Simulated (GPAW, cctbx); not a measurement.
## Bonding in TaTe3 as X-rays see it

Aim: compute the bonding part of the density of TaTe3, find which reflections carry it, and see how it biases an ordinary refinement.

The cell comes from substitution in a known structure type and wasn't matched to any measured phase. All numbers below are calculated.

**1. Relax the structure**

The density hangs on the geometry, so cell and atoms are relaxed first, with the symmetry held. The cutoff is set higher than for the density because stress converges slowly with plane waves.

Settings: GPAW 26.7.0, PBE, 570 eV, 4×4×4 k-points, Fermi–Dirac width 0.1 eV, BFGS to 0.03 eV/Å.

```text
cell
1.0
     5.056000000    0.000000000    0.000000000
     0.000000000    5.056000000    0.000000000
     0.000000000    0.000000000    5.056000000
Ta Te
1 3
Direct
0.000000000 0.000000000 0.000000000
0.500000000 0.500000000 0.000000000
0.500000000 0.000000000 0.500000000
0.000000000 0.500000000 0.500000000
```

```console
$ OMP_NUM_THREADS=1 mpirun -n 4 gpaw python run.py > gpaw.log
```

```text
BFGS:    0      -14.823601        2.144965
BFGS:    1      -15.014822        2.020471
BFGS:    2      -15.759561        1.248885
BFGS:    3      -16.088541        0.163028
BFGS:    4      -16.092911        0.029110
cell  4.6287 4.6287 4.6287  90.00 90.00 90.00
volume 99.172 A^3, largest force 0.000 eV/A, largest stress 0.19 GPa
```

The cell moved far, while the k-mesh and basis were chosen for the start, so the final shape may be somewhat biased.

After 4 steps the volume has changed by -23.3 % and the energy by -1.269 eV; the largest stress left is 0.19 GPa. It took 40 s on 4 cores of Intel(R) Xeon(R) Platinum 8375C CPU @ 2.90GHz (Ice Lake) (shared host), peak memory 0.79 GiB.

Relaxed structure: Pm-3m (no. 221), a = 4.6287 Å, b = 4.6287 Å, c = 4.6287 Å, α = 90.00°, β = 90.00°, γ = 90.00°.

```
atom  mult.    x    y  z
 Ta1      1    0    0  0
 Te1      3  1/2  1/2  0
```

**2. The all-electron density**

X-rays see the whole electron density, so the PAW density is rebuilt with its core regions. Subtracting spherical free atoms from the same code cancels the cores and leaves the deformation density Δρ, the part due to bonding.

Settings: PBE, 450 eV, 5×5×5 k-points, Fermi–Dirac width 0.1 eV; primitive cell of 4 atoms.

```console
$ OMP_NUM_THREADS=1 mpirun -n 4 gpaw python run.py > gpaw.log
```

```text
|iter:   1|       0s |  -16.033769 | +0.03 |       |
|iter:   2|       0s |  -16.049185 | -1.65 | -1.40 |
|iter:   3|       1s |  -15.988831 | -2.01 | -1.43 |
...
|iter:   7|       3s |  -15.971533c| -4.93 | -3.01 |
|iter:   8|       3s |  -15.971534c| -6.31 | -3.76 |
|iter:   9|       4s |  -15.971532c| -7.77c| -4.44c|
```

```text
grid (48, 48, 48)  electrons 229.000  moved by bonding 0.475 e
deformation density beyond 0.5 A of the nuclei: max 0.032, min -0.039 e/A^3
atom        x       y       z   Voronoi charge  moment
Ta1    0.0000  0.0000  0.0000      0.029       0.00
Te2    0.5000  0.5000  0.0000     -0.010       0.00
Te3    0.5000  0.0000  0.5000     -0.010       0.00
Te4    0.0000  0.5000  0.5000     -0.010       0.00
mean inner potential of superposed free atoms 21.971 V
total magnetic moment 0.000 muB
```

Deformation density in a plane through the shortest contact of the Ta atom at the origin, in 0.01 e/Å³ (clipped at ±99); x from -1.6 to 4.9 Å, y from 2.4 down to -2.4 Å:

```text
  0   0  -1   0   0  -1  -1   0   0  -2  -2  -1  -2  -2  -1   0
  0   0   0   2   3   1   0   0   0   0   0   0   0   0   0   0
  0   0   1   2   3   1   0   0   0   0   2   3   3   1   0   0
  0   0  -1   0   0  -1  -1   0   0   0   1   2   2   0   0   0
  1  -1  -3  -1   0  -2  -2   0   1  -1  -1   0  -1  -1   0   1
  2  -1   0  -2   .   2  -2   1   2   0  -2   .  -1  -1   1   2
  3  -1   0   .   .  -2  -2   2   3   1  -1   .   .  -1   2   3
  2  -1   0  -2   .   2  -2   1   2   0  -2   .  -1  -1   1   2
  1  -1  -3  -1   0  -2  -2   0   1  -1  -1   0  -1  -1   0   1
  0   0  -1   0   0  -1  -1   0   0   0   1   2   2   0   0   0
  0   0   1   2   3   1   0   0   0   0   2   3   3   1   0   0
  0   0   0   2   3   1   0   0   0   0   0   0   0   0   0   0
  0   0  -1   0   0  -1  -1   0   0  -2  -2  -1  -2  -2  -1   0
```

Atoms in or within 0.15 Å of the plane: Ta (0.0, 0.0), Te (3.3, 0.0) Å. Dots mark points within about 0.45 Å of a nucleus; large values next to them are atomic features.

Hardly any net charge crosses the Voronoi midplanes, which need not mean no transfer: free-atom tails already reach into the neighbours' cells. Along the shortest contact from the Ta atom at the map's origin, Ta–Te at 3.27 Å, Δρ is +0.03 e/Å³ at the midpoint and highest, +0.03, 1.83 Å from Ta (points within 0.5 Å of a nucleus left out): little piles up between the atoms. At the midpoints of other shortest contacts it is +0.01 (Te–Te, 3.27 Å) e/Å³. Point values carry grid noise of about 0.01 e/Å³. The run needed 9 iterations, 11 s.

**3. From the density to structure factors**

The Fourier components of Δρ, added to those of the free atoms, give the static X-ray structure factors; the Mott–Bethe relation turns them into the Fourier components V of the potential that fast electrons feel.

```text
static structure factors of the conventional cell: F in electrons, V (Mott-Bethe) in volts
   h  k  l      d  |F| table  |F| free   |F| DFT   change   |V| free  |V| DFT  change %
   0  1  0  4.6287    20.576    20.531    20.585    0.054     0.465    0.411    -11.6
   0  1  1  3.2730    20.338    20.286    20.211   -0.075     0.353    0.391     10.6
   1  1  1  2.6724   189.841   189.878   189.721   -0.157    12.913   12.965      0.4
   0  2  0  2.3144   182.494   182.487   182.239   -0.248    11.515   11.576      0.5
   0  2  1  2.0700    19.612    19.480    19.411   -0.068     0.301    0.315      4.5
   1  2  1  1.8897    19.308    19.170    19.207    0.037     0.302    0.296     -2.0
   0  2  2  1.6365   161.875   161.759   161.792    0.033     8.323    8.319     -0.0
   1  2  2  1.5429    18.348    18.246    18.285    0.039     0.303    0.299     -1.4
   0  3  0  1.5429    18.348    18.246    18.339    0.093     0.303    0.293     -3.4
   0  3  1  1.4637    18.041    17.955    17.961    0.006     0.301    0.301     -0.2
   1  3  1  1.3956   150.902   150.792   150.862    0.070     7.040    7.034     -0.1
   2  2  2  1.3362   147.736   147.637   147.768    0.132     6.714    6.703     -0.2
   0  3  2  1.2838    17.209    17.159    17.127   -0.032     0.293    0.295      0.8
   1  3  2  1.2371    16.963    16.918    16.884   -0.034     0.289    0.291      0.8
```

The largest X-ray change is -0.25 e on 020, 0.1 % of |F|. For electrons V goes as (Z − F)/g², so a change of F counts against Z − F, which is small at low angle and wherever the atoms' terms cancel: |V| of 010 moves by -11.6 % (0.47 to 0.41 V) against +0.3 % in |F|. The last three rows still change by up to 0.13 e; the table stops while the angles are still low. The tabulated Hartree–Fock atoms differ from the free DFT atoms by up to 0.14 e, so the choice of reference atom matters too.

**4. The functional ladder**

The same geometry is run with other functionals, to see whether the bonding signal is larger than the spread between approximations. Free atoms are LDA for LDA and PBE otherwise; meta-GGAs and hybrids keep PBE cores. Any other changed setting is in the row's label.

| run | ΔF 020 (e) | ΔF 111 (e) | ΔF 222 (e) | q(Te) (e) | moved (e) | time |
| --- | --- | --- | --- | --- | --- | --- |
| PBE | -0.248 | -0.157 | +0.132 | -0.010 | 0.475 | 11 s |
| LDA | -0.239 | -0.145 | +0.123 | -0.009 | 0.444 | 7.2 s |
| r2SCAN | -0.278 | -0.117 | +0.128 | -0.028 | 0.507 | 69 s |

At the base's settings ΔF(020) spans -0.278 to -0.239 e, a spread of 16 % of the PBE value; over the three listed reflections the spread is at most 25 %, so the sign holds and the size hangs on the functional. Times are from shared hosts.

**5. What a spherical-atom refinement makes of it**

Routine crystallography fits spherical atoms. To see the bias, intensities are simulated from tabulated atoms plus the DFT change ΔF, so that bonding alone can misfit (6450 reflections of the full sphere, merged to the counts below, to 0.4 Å, 1 % proportional noise plus counting noise, assumed isotropic U as listed, Δρ smeared by the mean U) and refined with cctbx over different ranges.

```
                    range  data      R1  GooF  U Ta1 (true 0.0049)  U Te1 (true 0.0056)  largest shift (Å)  Δρ max, min (e/Å³)
                 all data   206  0.0028  0.98               0.0049               0.0056             0.0000         0.27, -0.61
 low resolution, d > 0.84    33  0.0020  0.95               0.0050               0.0057             0.0000         0.07, -0.09
     high order, d < 0.75   162  0.0034  1.00               0.0049               0.0056             0.0000         0.20, -0.53
occupancies free, d > 0.7    50  0.0020  0.89               0.0049               0.0056             0.0000         0.09, -0.12
```

With all data GooF is 0.98, so at this noise the bonding hardly shows; the top residual peak, near noise level, lies 1.69 Å from Te and 1.70 Å from Ta. No U is off by more than 3 s.u. at low resolution. Symmetry fixes every coordinate, so the shifts are zero by construction. With Ta1 held at 1 and the scale free, the other occupancies refine to Te1 1.000(0.001), within three s.u. of full.

**6. Answer**

Bonding moves 0.47 e in the primitive cell of TaTe3 and changes the structure factors of the conventional cell in the table above by at most 0.25 e (020, 0.1 %), and among reflections above 2 % of the strongest by up to 0.5 % (030). The shortest bond, Ta–Te, has Δρ = +0.03 e/Å³ at its midpoint. At the base's settings ΔF(020) spans -0.278 to -0.239 e, a spread of 16 % of the PBE value; over the three listed reflections the spread is at most 25 %, so the sign holds and the size hangs on the functional. With all data GooF is 0.98, so at this noise the bonding hardly shows. Limits: static density, frozen cores, no spin–orbit coupling.

[Outputs are excerpts: Python notices, other lines and further rows are left out; steps that failed or that the build refused (PBEsol, TPSS) are not shown.]

[Logs are printed without paths, hosts, clocks, repeated set-up lines and the standing remarks that a program may print on its own settings, such as how far it seeks lower states.]
